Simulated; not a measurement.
# Simulated STM of Au(100)-(2x1) missing row, part 2 of 3

What would an STM show on Au(100)-(2x1) missing row at several biases?

Plane-wave DFT, PBE, built-in PAW (the session's first sound run).

So far, work function, upper face (eV): step 2 (relaxation) 4.91.

**3. Images and spectra**

This step: plane-wave DFT, PBE, built-in PAW; Tersoff-Hamann images.

In the Tersoff-Hamann model the current follows the density of the states between the Fermi level and the bias, at the tip's place. That density is a faint tail, so the mesh is dense, empty bands are added and converged tightly, and narrow windows give the spectrum.

Contents of input.yaml:

```yaml
crystal:
  lattice:
    - [5.7699913345, 0.0, 0.0]
    - [0.0, 2.8849956672, 0.0]
    - [0.0, 0.0, 23.12]
  atoms:
    - { symbol: Au, position: [0.25, 0.5, 0.3676470588] }
    - { symbol: Au, position: [0.75, 0.5, 0.3676470588] }
    - { symbol: Au, position: [0.0, 0.0, 0.4558823529] }
    - { symbol: Au, position: [0.5, 0.0, 0.4558823529] }
    - { symbol: Au, position: [0.2586597792, 0.5, 0.5491206992] }
    - { symbol: Au, position: [0.7413402208, 0.5, 0.5491206992] }
    - { symbol: Au, position: [0.0, 0.0, 0.6325292111] }
kpoints:
  mp_grid: { grid: [10, 20, 1] }
hamiltonian:
  xc: pbe
scf:
  occupations: { method: fermi_dirac, width: 0.05 }
  convergence: { dr2_threshold: 1.0e-09 }
  n_extra_bands: 17
efield:
  axis: 3
  dipole_correction: true
  ramp_position: 0.97
  ramp_width: 0.06
output:
  band_densities:
    - { e_range: [-0.05, 0] }
    - { e_range: [-0.4, 0] }
    - { e_range: [-1.2, 0] }
    - { e_range: [0, 0.05] }
    - { e_range: [0, 0.4] }
    - { e_range: [0, 1.2] }
    - { e_range: [-2.0, -1.8] }
    - { e_range: [-1.8, -1.6] }
    - { e_range: [-1.6, -1.4] }
    - { e_range: [-1.4, -1.2] }
    - { e_range: [-1.2, -1.0] }
    - { e_range: [-1.0, -0.8] }
    - { e_range: [-0.8, -0.6] }
    - { e_range: [-0.6, -0.4] }
    - { e_range: [-0.4, -0.2] }
    - { e_range: [-0.2, 0.0] }
    - { e_range: [0.0, 0.2] }
    - { e_range: [0.2, 0.4] }
    - { e_range: [0.4, 0.6] }
    - { e_range: [0.6, 0.8] }
    - { e_range: [0.8, 1.0] }
    - { e_range: [1.0, 1.2] }
    - { e_range: [1.2, 1.4] }
    - { e_range: [1.4, 1.6] }
    - { e_range: [1.6, 1.8] }
    - { e_range: [1.8, 2.0] }
  band_residual_tolerance: 0.0001
  dos: { projected: true, e_range: [-5, 4] }
  write_potential: true
  write_density: true
  volumetric_format: npy
```

The run is started by

```
dft run input.yaml --threads 4 --pin off --max-ram 6144MiB --backend cpu --events-out ev --progress --plain --runs-dir out
```

Numbers of over 12 decimals in the logs are rounded to 6 here.

Log:

```text
[...]
Crystal: 7 atoms, lattice volume = 384.865 Å³
Basis set: ecut = 420 eV, 7539 PW (Γ)
Bands: 84, of which v1, the nominal top of the filled ones, is band 67 counted from 1 (66 counted from 0)
Symmetry: 4 space group operations
[...]
k-points: 66 of 200
[...]
SCF iter   1: F=—  HF=-92043.386102 eV  |F-HF|=—  |Δ(HF+E_count)|=         —  Δρ=2.16e-3  dr2=1.40e-1  ethr=1.77e-3  p=0.010 e·Å  D=4.88e-3 V/Å  ΔV_dip=-0.11 eV  dr2_dipole=6.20e-3  V_vac-E_F(+/−)=4.64/4.76 eV  ⟨swp⟩=7.4  Hψ=23675  notcnv=0  defer=286
[...]
SCF iter  10: F=-92043.389846 eV  HF=-92043.389846 eV  |F-HF|=2.91e-10  |Δ(HF+E_count)|=   1.54e-9  Δρ=1.72e-7  dr2=1.55e-10  ethr=1.00e-12  p=0.013 e·Å  D=6.18e-3 V/Å  ΔV_dip=-0.14 eV  dr2_dipole=7.90e-13  V_vac-E_F(+/−)=4.88/5.03 eV  ⟨swp⟩=21.5  Hψ=26375  notcnv=0
SCF 1 converged in 10 iterations: F = -92043.389846 eV  dr2 = 1.55e-10
[...]
SCF converged after 10 iterations
Free energy (F): -92043.389846 eV
[...]
Internal energy: -92043.372600 eV  (E = F + TS)
E sigma→0 (E₀):  -92043.381223 eV
Entropy (-TS):   -0.017246 eV (-2.464 meV/atom)
Fermi energy:    2.906235 eV
Dipole field:    D = 0.006182 V/Å  (p = 0.013149 e·Å, saw-weighted, corrected)
Work function:   Φ+ = 4.8845 eV   Φ− = 5.0275 eV
[...]
--- Band table (eV; the first three rows and the last of 66) ---
  k-point 0: bands = [... 63 lower, 1.1629, 1.2133, 1.2806, 2.6930, 2.9071, 3.1133, 3.3236, 4.3890, ... 13 higher]
  k-point 1: bands = [... 63 lower, 1.1416, 1.2148, 1.2466, 2.7972, 2.9827, 3.1869, 3.4717, 4.4578, ... 13 higher]
  k-point 2: bands = [... 63 lower, 1.0722, 1.2522, 1.2679, 3.0266, 3.1698, 3.3936, 3.8788, 4.6419, ... 13 higher]
  k-point 65: bands = [... 63 lower, 3.8080, 3.9117, 3.9162, 3.9338, 4.8106, 5.2620, 5.5869, 5.6031, ... 13 higher]
--- Band densities, each state counted as filled ---
  window                                       electrons  max residual (eV)  cut levels
  e_range: [-0.05, 0]                           0.140000             3.1e-6           0
  e_range: [-0.4, 0]                            0.770000             3.5e-6           0
  e_range: [-1.2, 0]                            2.490000             3.5e-6           0
  e_range: [0, 0.05]                            0.070000             4.5e-6           0
  e_range: [0, 0.4]                             0.960000             2.4e-5           0
  e_range: [0, 1.2]                             2.660000             3.9e-5           0
  e_range: [-2, -1.8]                           3.860000             3.2e-6           0
  e_range: [-1.8, -1.6]                         2.970000             3.2e-6           0
  e_range: [-1.6, -1.4]                         0.830000             3.1e-6           0
  e_range: [-1.4, -1.2]                         0.530000             2.5e-6           0
  e_range: [-1.2, -1]                           0.470000             3.2e-6           0
  e_range: [-1, -0.8]                           0.310000             3.0e-6           0
  e_range: [-0.8, -0.6]                         0.620000             3.2e-6           0
  e_range: [-0.6, -0.4]                         0.320000             2.9e-6           0
  e_range: [-0.4, -0.2]                         0.390000             3.2e-6           0
  e_range: [-0.2, 0]                            0.380000             3.5e-6           0
  e_range: [0, 0.2]                             0.360000             2.4e-5           0
  e_range: [0.2, 0.4]                           0.600000             2.3e-5           0
  e_range: [0.4, 0.6]                           0.350000             3.9e-5           0
  e_range: [0.6, 0.8]                           0.580000             1.8e-5           0
  e_range: [0.8, 1]                             0.270000             1.8e-5           0
  e_range: [1, 1.2]                             0.500000             3.0e-5           0
  e_range: [1.2, 1.4]                           0.630000             2.7e-5           0
  e_range: [1.4, 1.6]                           0.370000             3.1e-5           0
  e_range: [1.6, 1.8]                           0.560000             3.3e-5           0
  e_range: [1.8, 2]                             0.490000             1.6e-5           0
```

Run time: 53 s. Hardware: 4 threads of Intel Xeon at 2.80GHz (Skylake/Cascade Lake), shared host; peak memory 2.4 GiB.

In the SCF lines HF is the Harris–Foulkes energy and dr2 the Hartree energy of the density residual, in eV; the loop may stop once dr2 is under the threshold and the program's other checks hold. Hψ counts applications of the Hamiltonian.

Numbers from this step:

* energy at zero smearing: -92043.3812 eV
* work function, upper face: 4.885 eV
* work function, lower face: 5.027 eV
* dipole along the normal: 0.01315 e·Å
* decay constant at -0.05 V: 1.296 Å⁻¹
* decay constant at -0.4 V: 1.280 Å⁻¹
* decay constant at -1.2 V: 1.285 Å⁻¹
* decay constant at +0.05 V: 1.229 Å⁻¹
* decay constant at +0.4 V: 1.136 Å⁻¹
* decay constant at +1.2 V: 1.093 Å⁻¹
* step between the vacuum levels: -0.1429 eV

Tip height over the top atom over a1 and a2. Constant current at the density 6.293e-09 e/Å^3, sample bias +0.05 V.

Ten even steps from '_' (4.62 Å) to '@' (5.16 Å):
```
....--==**##%%@@@@@@@@@@@@@@%%##**==--..
__..--==**##%%@@@@@@@@@@@@@@%%##**==--..
__..--==**##%%@@@@@@@@@@@@@@%%##**==--..
__..::==**##%%@@@@@@@@@@@@@@%%##**==::..
__..::==**##%%@@@@@@@@@@@@@@%%##**==::..
__..::==**##%%@@@@@@@@@@@@@@%%##**==::..
____::==**##%%@@@@@@@@@@@@@@%%##**==::__
____::==++##%%@@@@@@@@@@@@@@%%##++==::__
____::==++##%%@@@@@@@@@@@@@@%%##++==::__
____::==++##%%@@@@@@@@@@@@@@%%##++==::__
____::==++##%%@@@@@@@@@@@@@@%%##++==::__
____::==++##%%@@@@@@@@@@@@@@%%##++==::__
____::==**##%%@@@@@@@@@@@@@@%%##**==::__
__..::==**##%%@@@@@@@@@@@@@@%%##**==::..
__..::==**##%%@@@@@@@@@@@@@@%%##**==::..
__..::==**##%%@@@@@@@@@@@@@@%%##**==::..
__..--==**##%%@@@@@@@@@@@@@@%%##**==--..
__..--==**##%%@@@@@@@@@@@@@@%%##**==--..
....--==**##%%@@@@@@@@@@@@@@%%##**==--..
....--==**##%%@@@@@@@@@@@@@@%%##**==--..
```
Columns: a1 from 0 to 0.95; rows upwards: a2 from 0 to 0.95.

Tip height over the top atom over a1 and a2. Constant current at the density 7.379e-05 e/Å^3, sample bias +0.4 V.

Ten even steps from '_' (2.18 Å) to '@' (3.30 Å):
```
@@@@@@%%%%##++==::..__..::==++##%%%%@@@@
@@@@@@%%%%##++==::..__..::==++##%%%%@@@@
@@@@@@%%%%##++==::..__..::==++##%%%%@@@@
@@@@@@%%%%**++==::______::==++**%%%%@@@@
@@@@@@%%##**++==::______::==++**##%%@@@@
@@@@@@%%##**++--::______::--++**##%%@@@@
@@@@@@%%##**++--::______::--++**##%%@@@@
@@@@@@%%##**++--::______::--++**##%%@@@@
@@@@@@%%##**++--::______::--++**##%%@@@@
@@@@@@%%##**++--::______::--++**##%%@@@@
@@@@@@%%##**++--::______::--++**##%%@@@@
@@@@@@%%##**++--::______::--++**##%%@@@@
@@@@@@%%##**++--::______::--++**##%%@@@@
@@@@@@%%##**++--::______::--++**##%%@@@@
@@@@@@%%##**++==::______::==++**##%%@@@@
@@@@@@%%%%**++==::______::==++**%%%%@@@@
@@@@@@%%%%##++==::..__..::==++##%%%%@@@@
@@@@@@%%%%##++==::..__..::==++##%%%%@@@@
@@@@@@%%%%##++==::..__..::==++##%%%%@@@@
@@@@@@%%%%##++==::..__..::==++##%%%%@@@@
```
Columns: a1 from 0 to 0.95; rows upwards: a2 from 0 to 0.95.

Tip height over the top atom over a1 and a2. Constant current at the density 3.814e-06 e/Å^3, sample bias +1.2 V.

Values in Å, 12 rows by 16 columns, each cell a mean:
```
5.18 5.16 5.13 5.07 4.98 4.88 4.79 4.71 4.68 4.72 4.80 4.90 5.01 5.08 5.14 5.17
5.18 5.16 5.13 5.07 4.98 4.88 4.79 4.71 4.68 4.72 4.80 4.90 5.01 5.08 5.13 5.17
5.18 5.16 5.13 5.07 4.97 4.88 4.78 4.71 4.68 4.72 4.80 4.90 5.00 5.08 5.13 5.17
5.18 5.16 5.12 5.07 4.97 4.88 4.78 4.71 4.68 4.72 4.80 4.90 5.00 5.08 5.13 5.17
5.18 5.16 5.12 5.06 4.97 4.88 4.78 4.70 4.68 4.72 4.80 4.89 5.00 5.08 5.13 5.17
5.18 5.16 5.12 5.06 4.97 4.88 4.78 4.70 4.68 4.72 4.80 4.89 5.00 5.07 5.13 5.16
5.18 5.16 5.12 5.06 4.97 4.88 4.78 4.70 4.68 4.72 4.80 4.89 5.00 5.08 5.13 5.16
5.18 5.16 5.12 5.07 4.97 4.88 4.78 4.70 4.68 4.72 4.80 4.89 5.00 5.08 5.13 5.17
5.18 5.16 5.12 5.07 4.97 4.88 4.78 4.71 4.68 4.72 4.80 4.90 5.00 5.08 5.13 5.17
5.18 5.16 5.13 5.07 4.98 4.88 4.79 4.71 4.68 4.72 4.80 4.90 5.00 5.08 5.13 5.17
5.18 5.16 5.13 5.07 4.98 4.88 4.79 4.71 4.68 4.72 4.80 4.90 5.01 5.08 5.14 5.17
5.18 5.16 5.13 5.07 4.98 4.88 4.79 4.71 4.68 4.72 4.80 4.90 5.01 5.08 5.14 5.17
```
Columns: a1 from 0 to 0.95; rows upwards: a2 from 0 to 0.95.

Tip height over the top atom over a1 and a2. Constant current at the density 3.176e-05 e/Å^3, sample bias -0.4 V.

Ten even steps from '0' (1.94 Å) to '9' (3.32 Å):
```
99998764310134678999
99998764310134678999
99998764310134678999
99988764210124678899
99988764210124678899
99988754210124578899
99988754200024578899
99987654200024567899
99987654200024567899
99987654200024567899
99987654200024567899
99987654200024567899
99988754200024578899
99988754210124578899
99988764210124678899
99988764210124678899
99998764310134678999
99998764310134678999
99998764310134678999
99998764310134678999
```
Columns: a1 from 0 to 0.95; rows upwards: a2 from 0 to 0.95.

Density over a1 and a2. Constant height 5 Å over the top atom, sample bias +1.2 V.

Ten even steps from '_' (2.00 × 1e-6 e/Å³) to '@' (5.83 × 1e-6 e/Å³):
```
@@@@%%##**==--..__________..--==**##%%@@
@@@@%%##**==--..__________..--==**##%%@@
@@@@%%##**==--..__________..--==**##%%@@
@@@@%%##**==--..__________..--==**##%%@@
@@@@%%##**==--..__________..--==**##%%@@
@@@@%%##**==--..__________..--==**##%%@@
@@@@%%##**==--..__________..--==**##%%@@
@@@@%%##**==--..__________..--==**##%%@@
@@@@%%##**==::..__________..::==**##%%@@
@@@@%%##**==::..__________..::==**##%%@@
@@@@%%##**==::..__________..::==**##%%@@
@@@@%%##**==--..__________..--==**##%%@@
@@@@%%##**==--..__________..--==**##%%@@
@@@@%%##**==--..__________..--==**##%%@@
@@@@%%##**==--..__________..--==**##%%@@
@@@@%%##**==--..__________..--==**##%%@@
@@@@%%##**==--..__________..--==**##%%@@
@@@@%%##**==--..__________..--==**##%%@@
@@@@%%##**==--..__________..--==**##%%@@
@@@@%%##**==--..__________..--==**##%%@@
```
Columns: a1 from 0 to 0.95; rows upwards: a2 from 0 to 0.95.

The local density of states 4 A over the top atom by energy, zero at the Fermi level; values in e/(Å³ eV):

```csv
energy (eV),mean over the cell,over Au (atom 7)
-1.90,3.5e-6,6.0e-6
-1.70,7.3e-6,1.5e-5
-1.50,4.7e-6,8.7e-6
-1.30,3.5e-6,6.6e-6
-1.10,8.3e-6,1.5e-5
-0.90,8.5e-6,1.7e-5
-0.70,1.0e-5,2.0e-5
-0.50,6.5e-6,1.2e-5
-0.30,4.6e-6,9.0e-6
-0.10,8.1e-6,1.6e-5
-0.03,1.1e-5,2.3e-5
0.03,1.5e-6,7.6e-7
0.10,5.5e-6,8.7e-6
0.30,3.4e-5,5.8e-5
0.50,3.4e-5,6.2e-5
0.70,3.7e-5,6.6e-5
0.90,2.5e-5,4.3e-5
1.10,3.8e-5,6.5e-5
1.30,7.4e-5,1.4e-4
1.50,5.4e-5,8.8e-5
1.70,6.4e-5,1.1e-4
1.90,3.1e-5,5.3e-5
```

States from -0.4 to 0 eV. The planar mean of the window's density by height over the top atom:

```csv
height over the top atom (Å),planar mean of the window's density (e/Å³)
1.50,0.00104
1.75,6.1e-4
2.00,3.5e-4
2.25,2.0e-4
2.50,1.1e-4
2.75,5.9e-5
3.00,3.2e-5
3.25,1.7e-5
3.50,9.1e-6
3.75,4.8e-6
4.00,2.5e-6
4.25,1.3e-6
4.50,7.0e-7
4.75,3.7e-7
5.00,1.9e-7
5.25,1.0e-7
5.50,5.2e-8
5.75,2.7e-8
6.00,1.4e-8
6.25,7.5e-9
6.50,4.0e-9
6.75,2.1e-9
```

Projected DOS per atom over height of the atomic layer and energy from the Fermi level. Layers: Au2 Au2 Au2 Au from below.

Values in states/eV, 22 rows by 4 columns, each cell a mean:
```
0.12 0.07 0.10 0.22
0.17 0.14 0.13 0.19
0.26 0.17 0.17 0.14
0.24 0.24 0.23 0.17
0.21 0.24 0.25 0.16
0.19 0.22 0.25 0.17
0.23 0.27 0.29 0.23
0.20 0.21 0.20 0.24
0.25 0.28 0.25 0.32
0.26 0.26 0.24 0.28
0.25 0.23 0.24 0.30
0.28 0.26 0.27 0.37
0.37 0.26 0.30 0.36
0.90 0.85 1.23 1.54
2.45 2.49 2.54 2.99
3.30 2.41 2.28 3.44
2.95 1.63 2.06 3.41
2.71 1.64 1.90 3.17
2.82 1.61 2.09 3.10
2.42 2.32 2.55 2.03
1.94 1.79 2.92 2.06
1.65 2.02 2.30 1.41
```
Columns: height of the atomic layer (Å) from 8.5 to 14.6 (not evenly spaced); rows upwards: energy from the Fermi level (eV) from -4.97 to 3.92.

Band density in the ca plane at fractional y = 0.500, with atoms of Au within 0.2 Å of it.

Ten steps, logarithmic in the rise over the least value, from '0' (0.00 × 1e-3 Å⁻³) to '9' (6.97 × 1e-3 Å⁻³), each cell a mean:
```
00000001123344433445544333345666654321000000
00000001234567643345543356644566554211000000
00000001245679764344543589974555443210000000
00000001246779984344444799964444332100000000
00000001245769974444455898754333221000000000
00000001235667754455555677654322110000000000
00000001234555544455554443333211000000000000
00000001234555444455554432232211000000000000
00000001235566644455555565543221100000000000
00000001245668864445555788754332211000000000
00000001246779984344455799854433321100000000
00000001245779874344443699974444432110000000
00000001234578753344543478864555543210000000
00000001123456543445543345445666654321000000
00000000122333333445544323345677654321000000
```
Columns run along c (16.0 Å, from fractional 0.16 to 0.85 of the cell), rows up along a (5.8 Å). Atoms in or near the plane, at fractional coordinates: Au at (0.37, 0.25), Au at (0.37, 0.75), Au at (0.55, 0.26), Au at (0.55, 0.74).

Band density in the ca plane at fractional y = 0.500, with atoms of Au within 0.2 Å of it.

Ten steps, logarithmic in the rise over the least value, from '0' (0.00 × 1e-2 Å⁻³) to '9' (3.69 × 1e-2 Å⁻³), each cell a mean:
```
00000011345666554445554445444566654311000000
00000012345667654344443456654555543210000000
00000012346768864333443688874444433210000000
00000012346779975333345799865443322100000000
00000001346678864333346799765432211000000000
00000001235667654444445777665432110000000000
00000001234555544444445566665421100000000000
00000001234455544444444556655321100000000000
00000001234566554444445666665432100000000000
00000001245677754333346788765432211000000000
00000001346779874333346799865433221100000000
00000012356779975333344689975444432110000000
00000012346667764334443577864455543210000000
00000012345666654444544455544556554210000000
00000011345666544445554444444566654311000000
```
Columns run along c (16.0 Å, from fractional 0.16 to 0.85 of the cell), rows up along a (5.8 Å). Atoms in or near the plane, at fractional coordinates: Au at (0.37, 0.25), Au at (0.37, 0.75), Au at (0.55, 0.26), Au at (0.55, 0.74).

Band density in the ca plane at fractional y = 0.500, with atoms of Au within 0.2 Å of it.

Ten steps, logarithmic in the rise over the least value, from '0' (0.00 Å⁻³) to '9' (0.12 Å⁻³), each cell a mean:
```
00000001235566543344444444444455554321000000
00000001245678754334443466754455543210000000
00000001346779875333333688974444433210000000
00000001346779985323345799975433322100000000
00000001246779874333346899865432211000000000
00000001235667754333345777765432110000000000
00000001234556544444334555554321100000000000
00000001124455544444434555554321100000000000
00000001234566654344345666654321100000000000
00000001245678864333346788765432211000000000
00000001346779975323345799865433221100000000
00000001346779975323334699975444332110000000
00000001345678864333433577864445443210000000
00000001245667653344443455544455554311000000
00000001234555543344444444434455554321000000
```
Columns run along c (16.0 Å, from fractional 0.16 to 0.85 of the cell), rows up along a (5.8 Å). Atoms in or near the plane, at fractional coordinates: Au at (0.37, 0.25), Au at (0.37, 0.75), Au at (0.55, 0.26), Au at (0.55, 0.74).

By hand: a state at energy E under a flat barrier decays with κ = 0.512 √(barrier in eV) Å⁻¹. For the window at +0.05 V the mean barrier is 4.88 − (+0.03) = 4.86 eV, so κ = 1.13 Å⁻¹ for states at the zone centre; the fit gives 1.23 Å⁻¹. It is larger, as for states with momentum along the surface, which decay faster.

Over the biases and setpoints the corrugation runs from 0.47 to 1.5 Å.

[end of part 2 of 3]

[Logs are printed without paths, hosts, clocks, repeated set-up lines and the standing remarks that a program may print on its own settings, such as how far it seeks lower states.]

[Hosts, paths, dates, database ids (printed as entryN), source tags and the programs' standing remarks are cut or masked in the printed files.]
